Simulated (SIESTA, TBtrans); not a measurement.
# 3 layers of LiF(001) between ordered CoFe, Fe at both faces (100) leads (relaxed at zero bias, lead layers held): electron transport, part 2 of 2

A study of how the conductance of 3 layers of LiF(001) between ordered CoFe, Fe at both faces (100) leads (relaxed at zero bias, lead layers held) changes with the level of theory. The current runs along the third cell vector; the first and last atoms are layers of the leads.

SIESTA 5.4.2 and TBtrans 5.4.2; PBE, numerical atomic orbitals (DZP), PseudoDojo norm-conserving files converted to PSML; other levels are named step by step (the session's first sound run).

So far, conductance (G₀): step 5 (transmission at zero bias, case PBE, DZP, periodic) 5.0e-4.

## Step 6: Self-consistent junction, 0 V, case basis SZP

This step: PBE, numerical atomic orbitals (SZP), PseudoDojo norm-conserving files converted to PSML; periodic run of the junction (SIESTA 5.4.2).

Changed here: basis SZP. A smaller basis is cheaper as a rule and a larger one more complete; the conductance shows what that is worth. The electrode was run again at this level first.

DEV.fdf

```
SystemLabel DEV
NumberOfAtoms 23
NumberOfSpecies 4
%block ChemicalSpeciesLabel
  1 27 Co
  2 26 Fe
  3 9 F
  4 3 Li
%endblock ChemicalSpeciesLabel
LatticeConstant 1.0 Ang
%block LatticeVectors
  2.857000 0.000000 0.000000
  0.000000 2.857000 0.000000
  0.000000 0.000000 31.456000
%endblock LatticeVectors
AtomicCoordinatesFormat Ang
%block AtomicCoordinatesAndAtomicSpecies
  0.000000 0.000000 0.714250 1
  1.428500 1.428500 2.142750 2
  0.000000 0.000000 3.571250 1
  1.428500 1.428500 4.999750 2
  0.000000 0.000000 6.428250 1
  1.428500 1.428500 7.856750 2
  0.000000 -0.000000 9.295826 1
  1.428500 1.428500 10.638065 2
  1.428500 1.428500 12.979181 3
  0.000000 0.000000 12.946721 4
  0.000000 -0.000000 15.013864 3
  1.428500 1.428500 15.013384 4
  1.428500 1.428500 17.045002 3
  0.000000 -0.000000 17.081336 4
  1.428500 1.428500 19.386003 2
  -0.000000 -0.000000 20.735069 1
  1.428500 1.428500 22.189020 2
  0.000000 0.000000 23.599250 1
  1.428500 1.428500 25.027750 2
  0.000000 0.000000 26.456250 1
  1.428500 1.428500 27.884750 2
  0.000000 0.000000 29.313250 1
  1.428500 1.428500 30.741750 2
%endblock AtomicCoordinatesAndAtomicSpecies
%block DM.InitSpin
  1 1.80
  2 2.60
  3 1.80
  4 2.60
  5 1.80
  6 2.60
  7 1.80
  8 2.60
  15 2.60
  16 1.80
  17 2.60
  18 1.80
  19 2.60
  20 1.80
  21 2.60
  22 1.80
  23 2.60
%endblock DM.InitSpin
XC.Functional GGA
XC.Authors PBE
PAO.BasisSize SZP
PAO.EnergyShift 0.01 Ry
PAO.SplitNorm 0.15
Mesh.Cutoff 300 Ry
ElectronicTemperature 300 K
Spin polarized
MaxSCFIterations 200
SCF.MustConverge true
SCF.DM.Tolerance 0.0001
SCF.H.Tolerance 0.001 eV
SCF.Mixer.Method Pulay
SCF.Mixer.Weight 0.05
SCF.Mixer.History 10
WriteMullikenPop 1
PAO.Polarization.NonPerturbative true
%block kgrid.MonkhorstPack
  10 0 0 0.0
  0 10 0 0.0
  0 0 2 0.0
%endblock kgrid.MonkhorstPack
%block TS.Elecs
  Left
  Right
%endblock TS.Elecs
%block TS.Elec.Left
  HS ELEC.TSHS
  DM-init bulk
  chemical-potential Left
  semi-inf-direction -A3
  electrode-position 1
  bulk true
  Eta 0.0001 eV
  Out-of-core true
  tbt.Out-of-core false
%endblock TS.Elec.Left
%block TS.Elec.Right
  HS ELEC.TSHS
  DM-init bulk
  chemical-potential Right
  semi-inf-direction +A3
  electrode-position end -1
  bulk true
  Eta 0.0001 eV
  Out-of-core true
  tbt.Out-of-core false
%endblock TS.Elec.Right
%block TS.ChemPots
  Left
  Right
%endblock TS.ChemPots
%block TS.ChemPot.Left
  mu V/2
  contour.eq
    begin
      C-Left
      T-Left
    end
%endblock TS.ChemPot.Left
%block TS.Contour.C-Left
  part circle
  from -120.0 eV + V/2 to -10 kT + V/2
  points 40
  method g-legendre
%endblock TS.Contour.C-Left
%block TS.Contour.T-Left
  part tail
  from prev to inf
  points 10
  method g-fermi
%endblock TS.Contour.T-Left
%block TS.ChemPot.Right
  mu -V/2
  contour.eq
    begin
      C-Right
      T-Right
    end
%endblock TS.ChemPot.Right
%block TS.Contour.C-Right
  part circle
  from -120.0 eV - V/2 to -10 kT - V/2
  points 40
  method g-legendre
%endblock TS.Contour.C-Right
%block TS.Contour.T-Right
  part tail
  from prev to inf
  points 10
  method g-fermi
%endblock TS.Contour.T-Right
TS.Elecs.Neglect.Principal true
TS.Contours.Eq.Pole 2.5 eV
%block TS.Contours.nEq
  neq
%endblock TS.Contours.nEq
%block TS.Contour.nEq.neq
  part line
  from -|V|/2 - 5 kT to |V|/2 + 5 kT
  delta 0.02 eV
  method mid-rule
%endblock TS.Contour.nEq.neq
Diag.ParallelOverK true
SaveElectrostaticPotential true
DM.UseSaveDM true
SolutionMethod diagon
TS.HS.Save true
```

Command:

```
$ OMP_NUM_THREADS=1 mpirun -n 4 siesta DEV.fdf > szp.scf0.out
```

Wall time 3.1 min (4 MPI ranks of Arm Neoverse V2, shared host); peak memory 1.1 GiB.

This step gave:

```yaml
free_energy: -66591.6560 eV
fermi_energy: -3.899 eV
orbitals: 263
```

Mulliken moment by atom:

```tsv
atom	Mulliken moment (μB)
Co1	1.78
Fe2	2.95
Co3	1.78
Fe4	2.96
Co5	1.77
Fe6	2.93
Co7	1.74
Fe8	3.19
F9	0.03
Li10	-0.02
F11	0.00
Li12	0.01
F13	0.03
Li14	-0.02
Fe15	3.19
Co16	1.74
Fe17	2.93
Co18	1.77
Fe19	2.96
Co20	1.78
Fe21	2.95
Co22	1.78
Fe23	2.94
```

The largest force on an atom between the electrode layers is 0.50 eV/Å.

## Step 7: Transmission at zero bias, case basis SZP

This step: PBE, numerical atomic orbitals (SZP), PseudoDojo norm-conserving files converted to PSML; Hamiltonian of the periodic cell between leads' self-energies (TBtrans 5.4.2).

TBT.fdf

```
TS.Voltage 0 eV
TBT.HS DEV.TSHS
%block TBT.k
  18 0 0 0.0
  0 18 0 0.0
  0 0 1 0.0
%endblock TBT.k
%block TBT.Contour.line
  from -1.02 eV to 1.02 eV
  delta 0.04 eV
  method mid-rule
%endblock TBT.Contour.line
TBT.T.Bulk true
TBT.DOS.Gf true
TBT.T.Eig 0
TBT.Elecs.Eta 0.0001 eV
%include DEV.fdf
```

Command:

```
$ OMP_NUM_THREADS=1 mpirun -n 4 tbtrans TBT.fdf > szp.tbt0.out
```

Run time: 2.8 min. Hardware: 4 MPI ranks; peak memory 0.27 GiB.

Numbers from this step:

```yaml
transmission_of_spin_up: 2.12e-4
transmission_of_spin_down: 0.008402
open_channels_spin_up: 1.219
open_channels_spin_down: 0.6681
conductance: 9.74e-4 G₀
conductance_per_area: 9.24e11 S/m²
```

Each spin. The transmission by energy, zero at the Fermi level:

```tsv
energy (eV)	up	down
-1.000	1.5e-4	1.2e-4
-0.960	2.2e-4	0.00341
-0.880	2.0e-4	1.4e-4
-0.840	2.1e-4	2.9e-4
-0.800	1.6e-4	2.5e-4
-0.760	3.2e-4	1.3e-6
-0.720	1.9e-4	2.9e-8
-0.680	2.0e-4	7.8e-9
-0.640	1.8e-4	1.6e-5
-0.560	1.7e-4	3.0e-6
-0.520	1.7e-4	1.3e-5
-0.440	1.9e-4	5.6e-6
-0.400	1.7e-4	5.3e-6
-0.360	1.7e-4	3.9e-6
-0.280	2.1e-4	3.3e-6
-0.240	2.3e-4	3.2e-6
-0.200	2.7e-4	3.4e-4
-0.120	1.9e-4	1.7e-5
-0.080	1.9e-4	0.00323
-0.040	2.1e-4	3.3e-5
0.000	2.1e-4	0.00840
0.040	2.1e-4	3.1e-5
0.080	2.1e-4	2.1e-4
0.120	2.2e-4	2.4e-4
0.200	2.3e-4	0.00153
0.240	2.3e-4	2.9e-4
0.280	2.3e-4	3.2e-4
0.360	2.2e-4	4.1e-4
0.400	2.2e-4	3.5e-4
0.440	2.3e-4	4.0e-4
0.520	2.6e-4	3.7e-4
0.560	2.4e-4	0.00146
0.640	2.4e-4	4.3e-4
0.680	2.4e-4	0.00165
0.720	2.4e-4	5.7e-4
0.800	2.6e-4	0.00125
0.840	2.6e-4	0.00242
0.880	2.6e-4	0.00427
0.960	2.7e-4	0.00551
1.000	2.7e-4	0.00586
```

The conductance is 9.7e-4 G0, 1.9 times that of the case PBE, DZP, periodic. That is a thermal mean; T at the Fermi level itself gives 0.00431 G0, and T(E) is not smooth near it. One point of the energy grid, at -0.00 eV, carries about 89 % of the thermally weighted sum, so the grid doesn't resolve T(E) there and the value is uncertain. Per area that is a resistance of 1.08 Ω µm².

## Step 8: Levels compared

This step: transmission of one junction over levels of basis, functional and code, with cost (SIESTA post-processed).

The levels are set side by side. They share one geometry, unless a row names other leads, so they differ by the settings that each row names.

Times from shared hosts. Ladder, by row:

```tsv
level	program	T at E_F, sum over listed spins	conductance (G0)	r.m.s. of T(E) from the first row	core-minutes, all zero-bias steps
PBE, DZP, periodic	TBtrans	3.13e-4	5.04e-4	0	69.51
basis SZP	TBtrans	0.008613	9.74e-4	0.001811	25.56
```

1e-10 stands for smaller values and for energies where a level's lead has no channel. The transmission by energy, zero at the Fermi level:

```tsv
energy (eV)	PBE, DZP, periodic	basis SZP
-1.000	2.0e-4	2.6e-4
-0.920	2.3e-4	4.0e-4
-0.800	3.4e-4	4.1e-4
-0.720	4.8e-4	1.9e-4
-0.640	0.00229	2.0e-4
-0.600	5.6e-4	1.9e-4
-0.520	0.00100	1.8e-4
-0.440	2.2e-4	1.9e-4
-0.320	1.2e-4	2.1e-4
-0.240	1.4e-4	2.3e-4
-0.160	6.6e-4	2.1e-4
-0.040	0.00264	2.5e-4
0.000	3.1e-4	0.00861
0.040	3.1e-4	2.4e-4
0.080	0.00677	4.2e-4
0.160	5.7e-4	5.1e-4
0.240	5.4e-4	5.2e-4
0.320	4.3e-4	6.7e-4
0.440	5.0e-4	6.3e-4
0.520	5.6e-4	6.3e-4
0.600	0.00250	9.1e-4
0.720	8.1e-4	8.1e-4
0.800	0.00301	0.00151
0.920	0.00602	0.00516
1.000	0.00344	0.00612
```

## Step 9: Results

```yaml
conductance_pbe_dzp_periodic: 5.0e-4 G₀
conductance_basis_szp: 9.7e-4 G₀
largest_force_component_left_on_a_free_atom_in_the_relaxation_shown_at_its_settings: 0.0907 eV/Å
```

The conductance is 5.0e-4 G0 by PBE, DZP, periodic and spans 5.0e-4 (PBE, DZP, periodic) to 9.7e-4 G0 (basis SZP) over the 2 levels of the ladder counted here; side tests aren't counted. So the choice matters moderately. In the case PBE, DZP, periodic the junction passes 0.052 % of what the lead's channels allow, which is tunnelling. A band edge or a sharp feature lies within a few thermal energies of the Fermi level, so the conductance differs from T(E_F), and it and the thermopower move with small shifts of the levels. Its spin polarisation (up − down)/(up + down) at the Fermi level is 6.6 %, and it runs from -89 to 95 % within 0.08 eV. Among rungs that give a conductance the cost spans 26 to 70 core-minutes on shared hosts, where costs within about 30 % count as alike and the number of cycles enters too; no other level comes within 10 % of the conductance by PBE, DZP, periodic. In the case basis SZP T(E), summed over spins, doesn't run one way near the Fermi level; it lies from 2.4e-4 to 0.0086 within 0.08 eV. The transverse mesh and the energy step were not refined, so the conductance is not shown to be converged. The barrier is strained to the lead's lattice, with one termination and registry; semilocal functionals give it too small a gap. Of the session's 8 records, 1 is not shown: repeated electrode runs and relaxations, cycles of the same form as earlier ones, some side tests of settings, or summaries that rest on unsound runs.

[Logs are printed without paths, hosts, clocks, repeated set-up lines and the standing remarks that a program may print on its own settings, such as how far it seeks lower states.]

[Hosts, paths, dates, database ids (printed as entryN), source tags and the programs' standing remarks are cut or masked in the printed files.]
